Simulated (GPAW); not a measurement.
**Core-hole calculation of the Sc K edge in Sc2C (P-3m1)**

What does one-electron theory with a core hole give for the Sc K edge of Sc2C (P-3m1)?

Calculated with GPAW 26.7.0; X-ray absorption from dipole matrix elements to empty bands, plane-wave PAW LDA.

### Step 1. The structure

It takes space group P-3m1 (No. 164, trigonal). The conventional cell has a = 3.333 Å, b = 3.333 Å, c = 5.650 Å, α = 90.00°, β = 90.00°, γ = 120.00°. Sc has 3 C at 2.28 Å nearest. Nearest to C lie 6 Sc at 2.28 Å. Farther neighbours are not listed.

Coordinates:

```xyz
3
Lattice="3.3328 0.0000 0.0000 -1.6664 2.8863 0.0000 0.0000 0.0000 5.6499" Properties=species:S:1:pos:R:3 pbc="T T T"
Sc    0.0000    1.9242    1.5957
Sc    1.6664    0.9621    4.0541
C     0.0000    0.0000    2.8249
```

### Step 2. Ground state of the crystal

A plain self-consistent run shows whether there is a gap, which decides the set-up of the core-hole run.

Input file scf.py:

```python
import numpy as np
from ase import Atoms
from ase.parallel import parprint, paropen
from gpaw import GPAW, PW, FermiDirac, Mixer, MixerDif, setup_paths
from gpaw.test import gen
setup_paths.insert(0, '.')
gen('Sc', name='nch1s', xcname='LDA', corehole=(1, 0, 0), write_xml=True)
from gpaw.mpi import world
world.barrier()

atoms = Atoms('Sc2C',
    cell=[[3.33283715, 0, 0],
     [-1.66641858, 2.88632164, 0],
     [0, 0, 5.64986816]],
    scaled_positions=[[0.33333333, 0.66666667, 0.28243633],
     [0.66666667, 0.33333333, 0.71756367],
     [0, 0, 0.5]],
    pbc=True)
atoms.calc = calc = GPAW(legacy_gpaw=True, mode=PW(430, force_complex_dtype=True), xc='LDA', setups={0: 'nch1s'},
    kpts={'size': (9, 9, 5), 'gamma': True}, occupations=FermiDirac(0.05),
    charge=0, mixer=Mixer(0.1, 5, 50), maxiter=150,
    convergence={'density': 0.0001, 'eigenstates': 1e-6}, txt='scf.txt')
energy = atoms.get_potential_energy() + calc.get_reference_energy()
ef = calc.get_fermi_level()
out = dict(energy=energy, fermi=ef, forces=atoms.get_forces().tolist())
parprint(f'all-electron energy {energy:.4f} eV, Fermi level {ef:.4f} eV')
ev = np.array([[calc.get_eigenvalues(k, s) for k in range(len(calc.get_ibz_k_points()))] for s in range(calc.get_number_of_spins())])
out['homo'], out['lumo'], out['counts'] = ev[ev < ef].max(), ev[ev > ef].min(), sorted(set((ev < ef).sum((0, 2)).tolist()))
out['filled'] = (ev[:, 0] < ef).sum(1).tolist()
import json
with paropen('out.json', 'w') as f:
    json.dump(out, f)
```

Started as:

```console
$ OMP_NUM_THREADS=1 mpirun -n 2 gpaw python scf.py
```

Numbers of over 12 decimals in the logs are rounded to 6 here.

Log:

```text
Input parameters:
  convergence: {density: 0.0001,
                eigenstates: 1e-06}
  kpts: {gamma: True,
         size: (9, 9, 5)}
  maxiter: 150
  mixer: {backend: pulay,
          beta: 0.1,
          method: separate,
          nmaxold: 5,
          weight: 50}
  mode: {ecut: 430.0,
         force_complex_dtype: True,
         name: pw}
  occupations: {fixmagmom: False,
                name: fermi-dirac,
                width: 0.05}
  setups: {0: nch1s}

Initialize ...

[... PAW data sets ...]

Reference energy: -42502.058962  # eV

Spin-paired calculation

[... convergence settings ...]
Symmetries present (total): 2
  [... symmetry matrices ...]

405 k-points: 9 x 9 x 5 Monkhorst-Pack grid
115 k-points in the irreducible part of the Brillouin zone
       k-points in crystal coordinates                weights
   0:     0.00000000    0.00000000    0.00000000          1/405
   1:     0.00000000    0.00000000    0.20000000          2/405
   2:     0.00000000    0.00000000    0.40000000          2/405
   3:     0.11111111   -0.22222222    0.00000000          2/405
   4:     0.11111111   -0.22222222    0.20000000          4/405
   5:     0.11111111   -0.22222222    0.40000000          4/405
   6:     0.11111111   -0.11111111   -0.40000000          4/405
   7:     0.11111111   -0.11111111   -0.20000000          4/405
   8:     0.11111111   -0.11111111    0.00000000          4/405
   9:     0.11111111   -0.11111111    0.20000000          4/405
          ...
 114:     0.44444444    0.44444444    0.40000000          4/405

Wave functions: Plane wave expansion
  Cutoff energy: 430.000 eV
  Number of coefficients (min, max): 1088, 1123
  Pulay-stress correction: 0.000000 eV/Ang^3 (de/decut=0.000000)
  Using FFTW library
  Wavefunction extrapolation:
    Improved wavefunction reuse through dual PAW basis

Occupation numbers: Fermi-Dirac:
  width: 0.0500  # eV

Eigensolver
   Davidson(niter=2)

Densities:
  Coarse grid: 16*16*28 grid
  Fine grid: 32*32*56 grid
  Total Charge: 0.000000

Density mixing:
  Method: separate
  Backend: pulay
  Linear mixing parameter: 0.1
  old densities: 5
  Width of damping distribution: 1.1
  Damping of long wavelength oscillations: 50

[... Hamiltonian set-up ...]
Number of atoms: 3
Number of atomic orbitals: 30
Number of bands in calculation: 20
Number of valence electrons: 26
Bands to converge: occupied

... initialized

Initializing position-dependent things.

Density initialized from atomic densities
Creating initial wave functions:
  20 bands from LCAO basis set

            Sc

       C Sc

Atomic positions and initial magnetic moments

Positions:
   0 Sc    -0.000000    1.924214    1.595728    ( 0.0000,  0.0000,  0.0000)
   1 Sc     1.666419    0.962107    4.054140    ( 0.0000,  0.0000,  0.0000)
   2 C      0.000000    0.000000    2.824934    ( 0.0000,  0.0000,  0.0000)

Unit cell:
           periodic     x           y           z      points  spacing
  1. axis:    yes    3.332837    0.000000    0.000000    16     0.1804
  2. axis:    yes   -1.666419    2.886322    0.000000    16     0.1804
  3. axis:    yes    0.000000    0.000000    5.649868    28     0.2018

  Lengths:   3.332837   3.332837   5.649868
  Angles:   90.000000  90.000000 120.000000

Effective grid spacing dv^(1/3) = 0.1965

iter:   1   -25.480763
iter:   2   -23.061085   +0.20  -0.96
iter:   3   -21.592912   +0.69  -1.08
iter:   4   -21.723388   -0.11  -1.52
iter:   5   -21.788475   -0.36  -1.48
iter:   6   -21.877324   -0.31  -1.49
iter:   7   -22.051195   -0.37  -1.91
iter:   8   -22.138942   -0.57  -1.84
[...]
iter:  12   -21.841626   -1.53  -1.82
iter:  13   -21.828533   -1.03  -2.12
iter:  14   -21.837927   -1.45  -2.68
iter:  15   -21.838718c  -2.06  -2.68
iter:  16   -21.839479c  -2.72  -2.89
iter:  17   -21.841126c  -2.22  -2.99
iter:  18   -21.839799c  -3.19  -2.90
iter:  19   -21.839899c  -3.50  -3.59
iter:  20   -21.839870c  -3.99  -3.55
iter:  21   -21.839880c  -4.39  -3.73
[...]
iter:  27   -21.839879c  -4.66  -3.46
iter:  28   -21.839878c  -4.95  -3.93
iter:  29   -21.839877c  -5.50  -3.99
iter:  30   -21.839876c  -5.86  -4.16c
iter:  31   -21.839876c  -5.41  -4.27c
iter:  32   -21.839877c  -5.90  -4.24c
iter:  33   -21.839878c  -6.73c -4.28c

Converged after 33 iterations.

Dipole moment: (-0.000000, 0.000000, -0.000000) |e|*Ang

Energy contributions relative to reference atoms: (reference = -42502.058962)

Kinetic:         +5.603438
Potential:       -6.444250
External:        +0.000000
XC:             -21.312539
Entropy (-ST):   -0.024697
Local:           +0.325822
SIC:             +0.000000
--------------------------
Free energy:    -21.852226
Extrapolated:   -21.839878

Showing only first 2 kpts
 Kpt  Band  Eigenvalues  Occupancy
  0    11      4.40024    2.00000
  0    12      4.40026    2.00000
  0    13      7.50204    0.00000
  0    14      7.60649    0.00000

  1    11      4.38629    2.00000
  1    12      4.38631    2.00000
  1    13      7.33043    0.00000
  1    14      7.53663    0.00000

Fermi level: 5.74847

No gap
No difference between direct/indirect transitions

Forces in eV/Ang:
  0 Sc   -0.00000   -0.00000    0.52544
  1 Sc    0.00000    0.00000   -0.52544
  2 C     0.00000    0.00000    0.00000
Scalar-relativistic atomic LDA calculation for Sc (Scandium, Z=21)
Core hole in 1s state (1s occupation: 2.0)
600 radial gridpoints.
|------------------------------------------------|
|------------------------------------------------|
[... the atom generator's iteration count ...]

Energy contributions:
-------------------------
Kinetic:     +767.457608
XC:           -37.092069
Potential:  -1492.606323
-------------------------
Total:       -762.240784

state      eigenvalue         ekin         rmax
-----------------------------------------------
1s^2.0 :  -161.115533   213.479235        0.048
2s^2.0 :   -17.378234    36.310250        0.284
2p^6.0 :   -14.259882    35.282801        0.232
3s^2.0 :    -2.010394     7.346128        0.926
3p^6.0 :    -1.233599     6.170333        0.967
3d^1.0 :    -0.125875     2.904225        1.096
4s^2.0 :    -0.157729     0.781674        3.069
4p^0.0 :    -0.055869     0.428549        4.035
-----------------------------------------------
(units: Bohr and Hartree)

Generating PAW setup
Kinetic energy of the core from tauc = 714.815722
Cutoffs:
rc(s)=2.320
rc(p)=2.420
rc(d)=2.260
rc(vbar)=2.260
rc(comp)=2.320
rc(nct)=2.420

Kinetic energy of the core states: 711.275779
Charge: 0.0
Core electrons: 10.0
Valence electrons: 11.0
Pseudo-core charge: 0.000003
Shape function alpha=1.858
Pseudo-electron charge 5.370589
state    eigenvalue         norm
--------------------------------
3s(2) :    -2.010394     0.485647
4s(2) :    -0.157729     0.974367
3p(6) :    -1.233599     0.308068
4p(0) :    -0.055869     0.980668
3d(1) :    -0.125875     0.602148
*d    :     0.874125
--------------------------------

Diagonalizing with gridspacing h=0.050

state   all-electron     PAW
-------------------------------
3s:      -2.010394    -2.010857
3p:      -1.233599    -1.234662
3d:      -0.125875    -0.126424
*f:                    0.063053
-------------------------------
all-electron energy -42523.8988 eV, Fermi level 5.7485 eV
```

Wall time 37 s (2 MPI ranks of Arm Neoverse V2, shared host); peak memory 0.21 GiB; 73 s of CPU time.

The mesh shows no gap, so the system is treated as a metal and the core electron is put at the Fermi level (neutral cell).

### Step 3. Spectrum without a core hole, Sc atom 1

Without a hole the spectrum is the empty density of states of the right symmetry on the absorber, weighted by matrix elements. It needs only the small cell and serves as the baseline. The data set with a hole of occupation 0 only carries the core orbital.

The absorber has 3 C at 2.28 Å (pyramidal, site symmetry 3m).

Input file xas.py:

```python
import numpy as np
from ase import Atoms
from ase.parallel import parprint, paropen
from gpaw import GPAW, PW, FermiDirac, Mixer, MixerDif, setup_paths
from gpaw.test import gen
setup_paths.insert(0, '.')
gen('Sc', name='nch1s', xcname='LDA', corehole=(1, 0, 0), write_xml=True)
from gpaw.mpi import world
world.barrier()

atoms = Atoms('Sc2C',
    cell=[[3.33283715, 0, 0],
     [-1.66641858, 2.88632164, 0],
     [0, 0, 5.64986816]],
    scaled_positions=[[0.33333333, 0.66666667, 0.28243633],
     [0.66666667, 0.33333333, 0.71756367],
     [0, 0, 0.5]],
    pbc=True)
atoms.calc = calc = GPAW(legacy_gpaw=True, mode=PW(430, force_complex_dtype=True), xc='LDA', setups={0: 'nch1s'},
    kpts={'size': (12, 12, 6), 'gamma': True}, occupations=FermiDirac(0.1),
    charge=0, mixer=Mixer(0.1, 5, 50), maxiter=150,
    convergence={'density': 0.0001, 'eigenstates': 1e-6}, txt='scf.txt')
energy = atoms.get_potential_energy() + calc.get_reference_energy()
ef = calc.get_fermi_level()
out = dict(energy=energy, fermi=ef, forces=atoms.get_forces().tolist())
parprint(f'all-electron energy {energy:.4f} eV, Fermi level {ef:.4f} eV')
ev = np.array([[calc.get_eigenvalues(k, s) for k in range(len(calc.get_ibz_k_points()))] for s in range(calc.get_number_of_spins())])
out['homo'], out['lumo'], out['counts'] = ev[ev < ef].max(), ev[ev > ef].min(), sorted(set((ev < ef).sum((0, 2)).tolist()))
out['filled'] = (ev[:, 0] < ef).sum(1).tolist()

from ase.units import Ha
from gpaw.xas import dipole_matrix_elements
nb = int(calc.get_number_of_electrons() / 2) + 46
top = nb
nscf = calc.fixed_density(kpts={'size': (9, 9, 5), 'gamma': True},
    convergence={'eigenstates': 1.0}, txt='nscf.txt')
nscf.diagonalize_full_hamiltonian(nbands=nb)
cell = atoms.cell.array
ops = [cell.T @ U.T @ np.linalg.inv(cell.T) for U in nscf.wfs.kd.symmetry.op_scc]
E = np.arange(-25, 34, 0.1)
fwhm = np.interp(E, [4, 25], [0.9, 3.5])
Y, X, zero, highest = 0, 0, 1e9, 1e9
for spin in range(nscf.get_number_of_spins()):
    wfs = nscf.wfs
    A = dipole_matrix_elements(wfs.setups[0])
    eps = np.zeros((wfs.kd.nibzkpts, nb))
    d = np.zeros((3, A.shape[1], wfs.kd.nibzkpts, nb), complex)
    for kpt in wfs.kpt_u:
        if kpt.s == spin and 0 in kpt.P_ani:
            eps[kpt.k] = kpt.eps_n * Ha
            d[:, :, kpt.k] = (kpt.weight * wfs.nspins / 2) ** 0.5 * np.inner(A, kpt.P_ani[0])
    world.sum(eps)
    world.sum(d)
    T = np.einsum('amkn,bmkn->abkn', d, d.conj()).real
    T = sum(np.einsum('ai,ijkn,bj->abkn', R, T, R) for R in ops) / len(ops)
    empty = eps > ef
    zero, highest = min(zero, eps[empty].min()), min(highest, eps[:, top - 1].min())
    lines = [(eps, T, empty)] if spin == 0 else lines + [(eps, T, empty)]
for eps, T, empty in lines:
    f = np.einsum('aakn->akn', T).reshape(3, -1)
    x = eps.ravel() - zero
    w = np.interp(x, E, fwhm) / 2.35482
    g = np.exp(-0.5 * ((E[:, None] - x) / w) ** 2) / (w * (2 * np.pi) ** 0.5)
    Y = Y + (f * empty.ravel()) @ g.T
    X = X + (f * ~empty.ravel()) @ g.T
out.update(E=E.round(2).tolist(), xas=Y.tolist(), xes=X.tolist(), zero=zero, valid=highest - zero, nk=len(eps), nb=nb)
for i in range(0, len(E), 10):
    parprint(f'{E[i]:7.2f}', *(f'{v:10.3e}' for v in Y[:, i]))
import json
with paropen('out.json', 'w') as f:
    json.dump(out, f)
```

Started as:

```console
$ OMP_NUM_THREADS=1 mpirun -n 2 gpaw python xas.py
```

Log:

```text
Input parameters:
  convergence: {density: 0.0001,
                eigenstates: 1e-06}
  kpts: {gamma: True,
         size: (12, 12, 6)}
  maxiter: 150
  mixer: {backend: pulay,
          beta: 0.1,
          method: separate,
          nmaxold: 5,
          weight: 50}
  mode: {ecut: 430.0,
         force_complex_dtype: True,
         name: pw}
  occupations: {fixmagmom: False,
                name: fermi-dirac,
[...]
*d    :     0.874125
--------------------------------

Diagonalizing with gridspacing h=0.050

state   all-electron     PAW
-------------------------------
3s:      -2.010394    -2.010857
3p:      -1.233599    -1.234662
3d:      -0.125875    -0.126424
*f:                    0.063053
-------------------------------
all-electron energy -42523.9020 eV, Fermi level 5.7394 eV
[...]
32.00  1.143e-06  1.143e-06  9.798e-07
  33.00  1.156e-06  1.156e-06  1.036e-06
[key lines of the parts left out:]
Converged after 31 iterations.
Dipole moment: (-0.000000, 0.000000, 0.000000) |e|*Ang
Free energy:    -21.887718
Fermi level: 5.73941
```

The job ended after 4.2 min (2 MPI ranks; peak memory 0.47 GiB; 8.3 min of CPU time).

The Sc K spectrum, Sc atom 1, no core hole (energy from the lowest empty level; intensity scaled to a mean of 1 over the first 20 eV; polarised curves are means over the symmetry-equivalent atoms):

| E (eV) | isotropic | ε ⊥ c | ε ∥ c |
| --- | --- | --- | --- |
| -2.0 | 0.00 | 0.00 | 0.00 |
| -1.0 | 0.01 | 0.01 | 0.00 |
| 0.0 | 0.54 | 0.64 | 0.33 |
| 1.0 | 0.50 | 0.53 | 0.42 |
| 2.0 | 0.12 | 0.13 | 0.09 |
| 3.0 | 0.25 | 0.26 | 0.25 |
| 4.0 | 0.34 | 0.35 | 0.32 |
| 5.0 | 0.50 | 0.57 | 0.35 |
| 6.0 | 0.76 | 0.69 | 0.90 |
| 7.0 | 0.62 | 0.42 | 1.01 |
| 8.0 | 0.75 | 0.61 | 1.05 |
| 9.0 | 0.96 | 0.88 | 1.10 |
| 10.0 | 1.08 | 1.07 | 1.12 |
| 11.0 | 1.09 | 1.18 | 0.90 |
| 12.0 | 1.26 | 1.35 | 1.10 |
| 13.0 | 1.59 | 1.63 | 1.52 |
| 14.0 | 1.67 | 1.78 | 1.45 |
| 15.0 | 1.60 | 1.76 | 1.30 |
| 16.0 | 1.52 | 1.62 | 1.33 |
| 17.0 | 1.46 | 1.48 | 1.42 |
| 18.0 | 1.46 | 1.42 | 1.54 |
| 19.0 | 1.43 | 1.32 | 1.65 |
| 20.0 | 1.36 | 1.21 | 1.66 |
| 21.0 | 1.33 | 1.18 | 1.63 |
| 22.0 | 1.37 | 1.24 | 1.64 |
| 23.0 | 1.50 | 1.42 | 1.66 |
| 24.0 | 1.62 | 1.64 | 1.57 |
| 25.0 | 1.69 | 1.82 | 1.44 |
| 26.0 | 1.72 | 1.90 | 1.38 |
| 27.0 | 1.71 | 1.86 | 1.41 |
| 28.0 | 1.68 | 1.79 | 1.47 |
| 29.0 | 1.66 | 1.73 | 1.51 |
| 30.0 | 1.65 | 1.72 | 1.51 |
| 31.0 | 1.67 | 1.75 | 1.51 |
| 32.0 | 1.70 | 1.79 | 1.53 |

Main maxima below 30 eV (height): 0.4 eV (0.73), 6.0 eV (0.76), 13.8 eV (1.67) and 26.1 eV (1.72). A K edge sees empty p states. The weak features of the first eV are p character mixed into the empty d bands; the main 4p edge lies above them.

The same matrix elements for filled bands give the Sc K emission of Sc atom 1 (ground-state approximation; energy from the lowest empty level, largest value 1):

| E (eV) | emission |
| --- | --- |
| -24.00 | 0.00 |
| -23.25 | 0.00 |
| -22.50 | 0.00 |
| -21.75 | 0.00 |
| -21.00 | 0.00 |
| -20.25 | 0.00 |
| -19.50 | 0.00 |
| -18.75 | 0.00 |
| -18.00 | 0.00 |
| -17.25 | 0.00 |
| -16.50 | 0.00 |
| -15.75 | 0.00 |
| -15.00 | 0.00 |
| -14.25 | 0.00 |
| -13.50 | 0.00 |
| -12.75 | 0.00 |
| -12.00 | 0.00 |
| -11.25 | 0.00 |
| -10.50 | 0.01 |
| -9.75 | 0.19 |
| -9.00 | 0.67 |
| -8.25 | 0.26 |
| -7.50 | 0.00 |
| -6.75 | 0.00 |
| -6.00 | 0.00 |
| -5.25 | 0.00 |
| -4.50 | 0.02 |
| -3.75 | 0.23 |
| -3.00 | 0.55 |
| -2.25 | 0.85 |
| -1.50 | 0.84 |
| -0.75 | 0.60 |
| 0.00 | 0.35 |
| 0.75 | 0.02 |
| 1.50 | 0.00 |
| 2.25 | 0.00 |
| 3.00 | 0.00 |

Emission maxima: -8.8 eV (0.69) and -1.8 eV (1.00).

### Step 4. Reference energy of the supercell

The photon energy needs a difference of total energies, so the cell and mesh of the coming hole run are first run without a hole.

Edit scf.py of step 2 so:

```diff
@@ -10,12 +10,18 @@
 
-atoms = Atoms('Sc2C',
-    cell=[[3.33283715, 0, 0],
-     [-1.66641858, 2.88632164, 0],
-     [0, 0, 5.64986816]],
-    scaled_positions=[[0.33333333, 0.66666667, 0.28243633],
-     [0.66666667, 0.33333333, 0.71756367],
-     [0, 0, 0.5]],
+atoms = Atoms('Sc6C3',
+    cell=[[0, 0, -5.64986816],
+     [4.99925573, -2.88632164, 0],
+     [-0, -5.77264328, 0]],
+    scaled_positions=[[0.71756367, 0, 0.66666667],
+     [0.71756367, 0.33333333, 0],
+     [0.71756367, 0.66666667, 0.33333333],
+     [0.28243633, 0.33333333, 0.66666667],
+     [0.28243633, 0.66666667, 0],
+     [0.28243633, 0, 0.33333333],
+     [0.5, 0, 0],
+     [0.5, 0.33333333, 0.33333333],
+     [0.5, 0.66666667, 0.66666667]],
     pbc=True)
 atoms.calc = calc = GPAW(legacy_gpaw=True, mode=PW(430, force_complex_dtype=True), xc='LDA', setups={0: 'nch1s'},
-    kpts={'size': (9, 9, 5), 'gamma': True}, occupations=FermiDirac(0.05),
+    kpts={'size': (5, 5, 5), 'gamma': True}, occupations=FermiDirac(0.1),
     charge=0, mixer=Mixer(0.1, 5, 50), maxiter=150,
```

Started as:

```console
$ OMP_NUM_THREADS=1 mpirun -n 2 gpaw python scf.py
```

Log:

```text
Input parameters:
  convergence: {density: 0.0001,
                eigenstates: 1e-06}
  kpts: {gamma: True,
         size: (5, 5, 5)}
  maxiter: 150
  mixer: {backend: pulay,
          beta: 0.1,
          method: separate,
          nmaxold: 5,
          weight: 50}
  mode: {ecut: 430.0,
         force_complex_dtype: True,
         name: pw}
  occupations: {fixmagmom: False,
                name: fermi-dirac,
[...]
4s(2) :    -0.157729     0.974367
3p(6) :    -1.233599     0.308068
4p(0) :    -0.055869     0.980668
3d(1) :    -0.125875     0.602148
*d    :     0.874125
--------------------------------

Diagonalizing with gridspacing h=0.050

state   all-electron     PAW
-------------------------------
3s:      -2.010394    -2.010857
3p:      -1.233599    -1.234662
3d:      -0.125875    -0.126424
*f:                    0.063053
-------------------------------
all-electron energy -127571.7086 eV, Fermi level 5.7408 eV
[key lines of the parts left out:]
Converged after 50 iterations.
Dipole moment: (0.000000, 0.000000, -0.000000) |e|*Ang
Free energy:    -65.664336
Fermi level: 5.74081
```

The job ended after 3.6 min (2 MPI ranks; peak memory 0.32 GiB).

Reference energy: -127571.709 eV with the cores included.

(Part 1 of 3 ends here.)

[Banner, clock and machine lines of the logs are left out without a mark of their own.]

[Logs are printed without paths, hosts, clocks, repeated set-up lines and the standing remarks that a program may print on its own settings, such as how far it seeks lower states.]

[Hosts, paths, dates, database ids (printed as entryN), source tags and the programs' standing remarks are cut or masked in the printed files.]

[Lists of maxima count a maximum above −3 eV only where it reaches 4 % of the highest in the window and stands out from its surroundings by 2 % of it (1.5 % where it reaches 55 %); shoulders and weaker maxima are passed over, and of the rest the first, up to two pre-edge ones and the few strongest are named.]
